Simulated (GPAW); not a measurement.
**Nb2CCl2 MXene monolayer: work function by functional and basis**

Aim: the work function of both faces of Nb2CCl2 MXene monolayer, and its spread over functionals and bases.

Main program and level: GPAW 26.7.0; GPAW, PAW setups; layer in a repeated cell with vacuum, relaxation of atoms and in-plane cell, in the first sound run; inputs show where later runs differ.

Most raw output is cut from this account.

## (1) The structure

The cell holds 5 atoms: 2 Cl, 2 Nb and 1 C. Cell: a = 3.151 Å, b = 3.151 Å, c = 23.905 Å, α = 90.0°, β = 90.0°, γ = 120.0°. Vacuum lies along c.

## (2) Relaxing the atoms

Forces are removed first; all later runs use this geometry.

run.py reads:

```python
import json
import numpy as np
from ase import Atoms
from ase.filters import FrechetCellFilter
from ase.optimize import BFGS
from gpaw import GPAW, PW

slab = Atoms(
    ['Cl', 'Nb', 'C', 'Nb', 'Cl'],
    positions=[
        [-0.00000, 1.81899, 9.00000],
        [1.57529, 0.90949, 10.70918],
        [0.00000, 0.00000, 11.95232],
        [-0.00000, 1.81899, 13.19545],
        [1.57529, 0.90949, 14.90463]],
    cell=[[3.15058, 0.0, 0.0], [-1.57529, 2.72848, 0.0], [0.0, 0.0, 23.9046]],
    pbc=[True, True, True])

slab.calc = GPAW(mode=PW(600), xc='PBE', kpts={'size': (12, 12, 1), 'gamma': True},
                 occupations={'name': 'fermi-dirac', 'width': 0.05}, nbands='160%',
                 convergence={'density': 1e-05}, maxiter=200,
                 symmetry={'tolerance': 1e-3}, txt='slab.txt')
result = {}
# The in-plane cell is free; stress needs a cell that repeats along all three vectors
path = []
opt = BFGS(FrechetCellFilter(slab, mask=[1, 1, 0, 0, 0, 1]), maxstep=0.2)
opt.attach(lambda: path.append((slab.get_potential_energy(), slab.positions.tolist(), slab.get_forces().tolist())))
result['relaxed'] = bool(opt.run(fmax=0.02, steps=45))
result['path'] = path
result['cell'] = slab.cell.tolist()
print('in-plane lattice', slab.cell.cellpar().round(4)[[0, 1, 5]])
energy = slab.get_potential_energy()
fermi = slab.calc.get_fermi_level()
v = slab.calc.get_electrostatic_potential().mean((0, 1)) - fermi
n = slab.calc.get_pseudo_density().mean((0, 1))
L = slab.cell[2, 2]
z = np.arange(len(v)) * L / len(v)
low, high = slab.positions[:, 2].min(), slab.positions[:, 2].max()
below, above = np.interp([low - 6.8, high + 6.8], z, v)
slopes = [np.interp(x, z, np.gradient(v, z)) for x in (low - 6.8, high + 6.8)]
eps = np.array([[slab.calc.get_eigenvalues(k, s) for k in range(len(slab.calc.get_ibz_k_points()))]
                for s in range(slab.calc.get_number_of_spins())]) - fermi
top, bottom = eps[eps < 0].max(), eps[eps > 0].min()
dipole = slab.get_dipole_moment()[2]
print(f'energy {energy:.4f} eV, Fermi level {fermi:.4f} eV, dipole {dipole:.5f} e A')
print(f'potential 6.8 A off the faces, from the Fermi level: lower {below:.4f} eV, upper {above:.4f} eV')
print(f'slope of the potential there: lower {slopes[0]:.5f}, upper {slopes[1]:.5f} eV/A')
print(f'nearest levels on the mesh: {top:.4f} and {bottom:.4f} eV')
print('magnetic moment', round(slab.get_magnetic_moment(), 3))
result.update(energy=energy, fermi=fermi, dipole=dipole, below=below, above=above, slopes=slopes, edges=[top, bottom],
              z=z.tolist(), v=v.tolist(), n=n.tolist(), positions=slab.positions.tolist(),
              forces=slab.get_forces(apply_constraint=False).tolist(), moments=slab.get_magnetic_moments().tolist())
json.dump(result, open('result.json', 'w'))
```

Started as:

```bash
$ OMP_NUM_THREADS=1 OPENBLAS_NUM_THREADS=1 python run.py
```

The job ended after 22 min (1 thread of Intel Xeon Platinum 8259CL at 2.50GHz (Skylake/Cascade Lake), shared host; peak memory 0.82 GiB).

This step gave:

```yaml
dipole_along_the_normal: 5.69e-4 e·Å
levels_nearest_the_fermi_level_on_the_mesh: -0.1587, 0.02735 eV from the Fermi level
```

The electrostatic potential energy of an electron (without an applied field's), less the Fermi level, planar mean oscillates, so the rows of the table below give means over windows of 1.79 Å about each position, cut where the curve ends. Its maxima inside the range that stand out by 2 % of the span (Å: eV): 9.8: -4.03, 11.6: -10.7, 12.3: -10.7, 14.1: -4.03. Its minima: 9.0: -17.9, 10.8: -21.2, 12.0: -13.1, 13.1: -21.2, 14.9: -17.9.

Electrostatic potential energy of an electron (without an applied field's), less the Fermi level, planar mean against z; means over each step:

```
z (Å)  electrostatic potential energy of an electron (without an applied field's), less the Fermi level, planar mean (eV)
 0.90                                                                                                                4.15
 2.69                                                                                                                4.15
 4.47                                                                                                                4.15
 6.27                                                                                                                4.14
 8.05                                                                                                              -0.129
 9.84                                                                                                               -10.8
11.63                                                                                                               -14.2
13.43                                                                                                               -12.5
15.21                                                                                                               -6.39
17.00                                                                                                                4.05
18.79                                                                                                                4.15
20.59                                                                                                                4.15
22.38                                                                                                                4.15
```

The pseudo valence density, planar mean oscillates, so the rows of the table below give means over windows of 1.54 Å about each position, cut where the curve ends. Its maxima inside the range that stand out by 2 % of the span (Å: e/Å³): 9.4: 0.525, 10.9: 1.29, 13.0: 1.29, 14.5: 0.525. Its minima: 10.1: 0.327, 12.0: 0.600, 13.8: 0.327.

Table of pseudo valence density, planar mean by z; means over each step:

```csv
z (Å),"pseudo valence density, planar mean (e/Å³)"
5.39,3.3e-5
6.93,0.00529
8.47,0.289
10.01,0.546
11.55,0.801
13.09,0.831
14.63,0.440
16.17,0.0766
17.71,4.4e-4
19.25,3.5e-6
```

The relaxation lowered the energy of the cell by 0.902 eV (energies extrapolated to zero smearing; the optimiser's log prints free energies). The largest force left on a free atom is 0.0041 eV/Å.

## (3) Plane waves, PBE

With the geometry fixed, the planar mean of the potential gives the vacuum level on each side.

This step: GPAW, PAW setups; slab in vacuum (GPAW 26.7.0).

The cell differs from the one that the last finished run ended in (c 23.905 → 23.739 Å).

run.py: that of step 2 with these lines changed.

```diff
@@ -3,4 +3,2 @@
 from ase import Atoms
-from ase.filters import FrechetCellFilter
-from ase.optimize import BFGS
 from gpaw import GPAW, PW
@@ -10,23 +8,16 @@
     positions=[
-        [-0.00000, 1.81899, 9.00000],
-        [1.57529, 0.90949, 10.70918],
-        [0.00000, 0.00000, 11.95232],
-        [-0.00000, 1.81899, 13.19545],
-        [1.57529, 0.90949, 14.90463]],
-    cell=[[3.15058, 0.0, 0.0], [-1.57529, 2.72848, 0.0], [0.0, 0.0, 23.9046]],
-    pbc=[True, True, True])
+        [0.00000, 1.91831, 9.00000],
+        [1.66131, 0.95915, 10.79493],
+        [-0.00000, 0.00000, 11.86957],
+        [0.00000, 1.91831, 12.94421],
+        [1.66131, 0.95915, 14.73914]],
+    cell=[[3.32261, 0.0, 0.0], [-1.66131, 2.87747, 0.0], [0.0, 0.0, 23.7391]],
+    pbc=[True, True, False])
 
-slab.calc = GPAW(mode=PW(600), xc='PBE', kpts={'size': (12, 12, 1), 'gamma': True},
+slab.calc = GPAW(mode=PW(500), xc='PBE', kpts={'size': (12, 12, 1), 'gamma': True},
                  occupations={'name': 'fermi-dirac', 'width': 0.05}, nbands='160%',
                  convergence={'density': 1e-05}, maxiter=200,
+                 poissonsolver={'dipolelayer': 'xy'},
                  symmetry={'tolerance': 1e-3}, txt='slab.txt')
 result = {}
-# The in-plane cell is free; stress needs a cell that repeats along all three vectors
-path = []
-opt = BFGS(FrechetCellFilter(slab, mask=[1, 1, 0, 0, 0, 1]), maxstep=0.2)
-opt.attach(lambda: path.append((slab.get_potential_energy(), slab.positions.tolist(), slab.get_forces().tolist())))
-result['relaxed'] = bool(opt.run(fmax=0.02, steps=45))
-result['path'] = path
-result['cell'] = slab.cell.tolist()
-print('in-plane lattice', slab.cell.cellpar().round(4)[[0, 1, 5]])
 energy = slab.get_potential_energy()
```

Run time: 1.9 min. Hardware: 1 thread; peak memory 0.29 GiB.

Numbers from this step:

```
dipole along the normal                    : 6.78e-4 e·Å
levels nearest the Fermi level on the mesh : -0.1586, 0.02729 eV from the Fermi level
upper work function                        : 4.142 eV
lower work function                        : 4.155 eV
```

Table of electrostatic potential energy of an electron (without an applied field's), less the Fermi level, planar mean by z:

```csv
z (Å),"electrostatic potential energy of an electron (without an applied field's), less the Fermi level, planar mean (eV)"
0.0,4.15
0.5,4.16
1.0,4.16
1.5,4.16
2.0,4.16
2.5,4.16
3.0,4.16
3.5,4.16
4.0,4.16
4.5,4.16
5.0,4.15
5.5,4.15
6.0,4.15
6.5,4.14
7.0,4.10
7.5,3.87
8.0,2.59
8.5,-4.15
9.0,-17.9
9.5,-6.42
10.0,-5.60
10.5,-16.9
11.0,-19.2
11.5,-10.8
12.0,-12.3
12.5,-14.0
13.0,-21.1
13.5,-10.1
14.0,-4.10
14.5,-13.5
15.0,-11.8
15.5,0.612
16.0,3.50
16.5,4.02
17.0,4.12
17.5,4.14
18.0,4.14
18.5,4.14
19.0,4.14
19.5,4.14
20.0,4.14
20.5,4.14
21.0,4.14
21.5,4.14
22.0,4.14
22.5,4.14
23.0,4.14
23.5,4.14
```

The pseudo valence density, planar mean oscillates, so the rows of the table below give means over windows of 1.52 Å about each position, cut where the curve ends. Its maxima inside the range that stand out by 2 % of the span (Å: e/Å³): 9.3: 0.525, 10.8: 1.29, 12.9: 1.29, 14.4: 0.525. Its minima: 9.9: 0.319, 12.0: 0.601, 13.9: 0.319.

Pseudo valence density, planar mean against z; means over each step:

z (Å), pseudo valence density, planar mean (e/Å³) and a bar:
```
     5.32       0.00 
     6.84       0.01 
     8.36       0.28 ##########
     9.88       0.52 ##################
    11.40       0.82 #############################
    12.92       0.85 ##############################
    14.44       0.44 ###############
    15.96       0.11 ####
    17.48       0.00 
    19.00       0.00
```

The potential is flat to 8.1e-6 eV/Å where it is read, so the vacuum is wide enough.

## (4) OptPBE vdW: xc = "optPBE-vdW"

The same geometry under optPBE-vdW, to see how far the functional moves the levels against the vacuum (the van der Waals functionals take revPBE setups).

run.py: that of step 3 with these lines changed.

```diff
@@ -16,3 +16,3 @@
 
-slab.calc = GPAW(mode=PW(500), xc='PBE', kpts={'size': (12, 12, 1), 'gamma': True},
+slab.calc = GPAW(mode=PW(500), xc='optPBE-vdW', kpts={'size': (12, 12, 1), 'gamma': True},
                  occupations={'name': 'fermi-dirac', 'width': 0.05}, nbands='160%',
```

It took 2.5 min on 1 thread; peak memory 0.5 GiB.

Numbers from this step:

```
dipole along the normal                    : 6.77e-4 e·Å
levels nearest the Fermi level on the mesh : -0.1463, 0.01884 eV from the Fermi level
upper work function                        : 4.397 eV
lower work function                        : 4.409 eV
```

The electrostatic potential energy of an electron (without an applied field's), less the Fermi level, planar mean oscillates, so the rows of the table below give means over windows of 1.71 Å about each position, cut where the curve ends. Its maxima inside the range that stand out by 2 % of the span (Å: eV): 9.8: -3.99, 11.5: -10.7, 12.2: -10.7, 14.0: -3.99. Its minima: 9.0: -17.9, 10.8: -21.2, 11.9: -13.1, 12.9: -21.2, 14.7: -17.9.

Electrostatic potential energy of an electron (without an applied field's), less the Fermi level, planar mean against z; means over each step:

z (Å), electrostatic potential energy of an electron (without an applied field's), less the Fermi level, planar mean (eV) and a bar from the least value:
```
     0.85        4.4 ##############################
     2.56        4.4 ##############################
     4.28        4.4 ##############################
     5.98        4.4 ##############################
     7.70        2.6 ###########################
     9.41       -9.6 #########
    11.12      -15.2 
    12.82      -14.7 #
    14.54       -9.0 ##########
    16.25        3.5 #############################
    17.96        4.4 ##############################
    19.66        4.4 ##############################
    21.38        4.4 ##############################
    23.09        4.4 ##############################
```

The pseudo valence density, planar mean oscillates, so the rows of the table below give means over windows of 1.52 Å about each position, cut where the curve ends. Its maxima inside the range that stand out by 2 % of the span (Å: e/Å³): 9.3: 0.526, 10.8: 1.30, 12.9: 1.30, 14.4: 0.526. Its minima: 9.9: 0.317, 12.0: 0.601, 13.9: 0.317.

Pseudo valence density, planar mean against z; means over each step:

```csv
z (Å),"pseudo valence density, planar mean (e/Å³)"
5.32,4.4e-5
6.84,0.00527
8.36,0.281
9.88,0.520
11.40,0.824
12.92,0.852
14.44,0.439
15.96,0.106
17.48,8.0e-4
19.00,7.7e-6
```

Force by atom:

```
atom  x (eV/Å)  y (eV/Å)  z (eV/Å)   size
 Cl1     0.000     0.000    -0.207  0.207
 Nb2     0.000     0.000    -0.137  0.137
  C3     0.000     0.000     0.000  0.000
 Nb4     0.000     0.000     0.137  0.137
 Cl5     0.000     0.000     0.207  0.207
```

The upper face's work function is 4.397 eV, against 4.142 eV in the first plane-wave PBE run at this geometry.

## (5) Self-consistent run: xc = "vdW-DF2"

The same geometry under vdW-DF2, to see how far the functional moves the levels against the vacuum (the van der Waals functionals take revPBE setups).

run.py: that of step 4 with these lines changed.

```diff
@@ -16,3 +16,3 @@
 
-slab.calc = GPAW(mode=PW(500), xc='optPBE-vdW', kpts={'size': (12, 12, 1), 'gamma': True},
+slab.calc = GPAW(mode=PW(500), xc='vdW-DF2', kpts={'size': (12, 12, 1), 'gamma': True},
                  occupations={'name': 'fermi-dirac', 'width': 0.05}, nbands='160%',
```

Run time: 2.7 min. Hardware: 1 thread; peak memory 0.5 GiB.

Numbers from this step:

* levels nearest the Fermi level on the mesh: -0.1299, 0.003983 eV from the Fermi level
* upper work function: 4.589 eV
* lower work function: 4.602 eV

The electrostatic potential energy of an electron (without an applied field's), less the Fermi level, planar mean oscillates, so the rows of the table below give means over windows of 1.71 Å about each position, cut where the curve ends. Its maxima inside the range that stand out by 2 % of the span (Å: eV): 9.8: -4.15, 11.5: -10.8, 12.2: -10.8, 14.0: -4.15. Its minima: 9.0: -17.9, 10.8: -21.5, 11.9: -13.2, 12.9: -21.5, 14.7: -17.9.

The electrostatic potential energy of an electron (without an applied field's), less the Fermi level, planar mean by z; means over each step:

z (Å), electrostatic potential energy of an electron (without an applied field's), less the Fermi level, planar mean (eV) and a bar from the least value:
```
     0.85        4.6 ##############################
     2.56        4.6 ##############################
     4.28        4.6 ##############################
     5.98        4.6 ##############################
     7.70        2.8 ###########################
     9.41       -9.7 #########
    11.12      -15.4 
    12.82      -14.9 #
    14.54       -9.0 ##########
    16.25        3.6 #############################
    17.96        4.6 ##############################
    19.66        4.6 ##############################
    21.38        4.6 ##############################
    23.09        4.6 ##############################
```

The upper face's work function is 4.589 eV, against 4.142 eV in the first plane-wave PBE run at this geometry.

## (6) Self-consistent run: xc = "revPBE"

The same geometry under revPBE, to see how far the functional moves the levels against the vacuum.

run.py: that of step 5 with these lines changed.

```diff
@@ -16,3 +16,3 @@
 
-slab.calc = GPAW(mode=PW(500), xc='vdW-DF2', kpts={'size': (12, 12, 1), 'gamma': True},
+slab.calc = GPAW(mode=PW(500), xc='revPBE', kpts={'size': (12, 12, 1), 'gamma': True},
                  occupations={'name': 'fermi-dirac', 'width': 0.05}, nbands='160%',
```

Run time: 2.2 min. Hardware: 1 thread; peak memory 0.29 GiB.

This step gave:

```
dipole along the normal                    : 6.78e-4 e·Å
levels nearest the Fermi level on the mesh : -0.1537, 0.02357 eV from the Fermi level
upper work function                        : 4.043 eV
lower work function                        : 4.056 eV
```

The electrostatic potential energy of an electron (without an applied field's), less the Fermi level, planar mean oscillates, so the rows of the table below give means over windows of 1.71 Å about each position, cut where the curve ends. Its maxima inside the range that stand out by 2 % of the span (Å: eV): 9.8: -4.07, 11.5: -10.8, 12.2: -10.8, 14.0: -4.08. Its minima: 9.0: -18.1, 10.8: -21.3, 11.9: -13.2, 12.9: -21.3, 14.7: -18.1.

Electrostatic potential energy of an electron (without an applied field's), less the Fermi level, planar mean against z; means over each step:

```csv
z (Å),"electrostatic potential energy of an electron (without an applied field's), less the Fermi level, planar mean (eV)"
0.85,4.06
2.56,4.06
4.28,4.06
5.98,4.05
7.70,2.35
9.41,-9.73
11.12,-15.3
12.82,-14.8
14.54,-9.11
16.25,3.17
17.96,4.04
19.66,4.04
21.38,4.04
23.09,4.04
```

The upper face's work function is 4.043 eV, against 4.142 eV in the first plane-wave PBE run at this geometry.

## (7) Self-consistent run: xc = "LDA"

The same geometry under LDA, to see how far the functional moves the levels against the vacuum.

run.py: that of step 6 with these lines changed.

```diff
@@ -16,3 +16,3 @@
 
-slab.calc = GPAW(mode=PW(500), xc='revPBE', kpts={'size': (12, 12, 1), 'gamma': True},
+slab.calc = GPAW(mode=PW(500), xc='LDA', kpts={'size': (12, 12, 1), 'gamma': True},
                  occupations={'name': 'fermi-dirac', 'width': 0.05}, nbands='160%',
```

Wall time 2 min (1 thread); peak memory 0.29 GiB.

This step gave:

```
dipole along the normal                    : 6.80e-4 e·Å
levels nearest the Fermi level on the mesh : -0.1695, 0.03597 eV from the Fermi level
upper work function                        : 4.392 eV
lower work function                        : 4.405 eV
```

The electrostatic potential energy of an electron (without an applied field's), less the Fermi level, planar mean oscillates, so the rows of the table below give means over windows of 1.71 Å about each position, cut where the curve ends. Its maxima inside the range that stand out by 2 % of the span (Å: eV): 9.8: -3.70, 11.5: -10.5, 12.2: -10.5, 14.0: -3.71. Its minima: 9.0: -17.8, 10.8: -21.0, 11.9: -12.9, 12.9: -21.0, 14.7: -17.8.

Table of electrostatic potential energy of an electron (without an applied field's), less the Fermi level, planar mean by z; means over each step:

```csv
z (Å),"electrostatic potential energy of an electron (without an applied field's), less the Fermi level, planar mean (eV)"
0.85,4.40
2.56,4.41
4.28,4.41
5.98,4.40
7.70,2.67
9.41,-9.40
11.12,-15.0
12.82,-14.5
14.54,-8.79
16.25,3.50
17.96,4.39
19.66,4.39
21.38,4.39
23.09,4.39
```

The upper face's work function is 4.392 eV, against 4.142 eV in the first plane-wave PBE run at this geometry.

## (8) Self-consistent run: xc = "RPBE"

The same geometry under RPBE, to see how far the functional moves the levels against the vacuum.

run.py: that of step 7 with these lines changed.

```diff
@@ -16,3 +16,3 @@
 
-slab.calc = GPAW(mode=PW(500), xc='LDA', kpts={'size': (12, 12, 1), 'gamma': True},
+slab.calc = GPAW(mode=PW(500), xc='RPBE', kpts={'size': (12, 12, 1), 'gamma': True},
                  occupations={'name': 'fermi-dirac', 'width': 0.05}, nbands='160%',
```

Wall time 2 min (1 thread); peak memory 0.29 GiB.

This step gave:

```yaml
dipole_along_the_normal: 6.78e-4 e·Å
levels_nearest_the_fermi_level_on_the_mesh: -0.1531, 0.02322 eV from the Fermi level
upper_work_function: 4.051 eV
lower_work_function: 4.064 eV
```

The upper face's work function is 4.051 eV, against 4.142 eV in the first plane-wave PBE run at this geometry.

[end of part 1 of 2]

[Logs are printed without paths, hosts, clocks, repeated set-up lines and the standing remarks that a program may print on its own settings, such as how far it seeks lower states.]

[Hosts, paths, dates, database ids (printed as entryN), source tags and the programs' standing remarks are cut or masked in the printed files.]
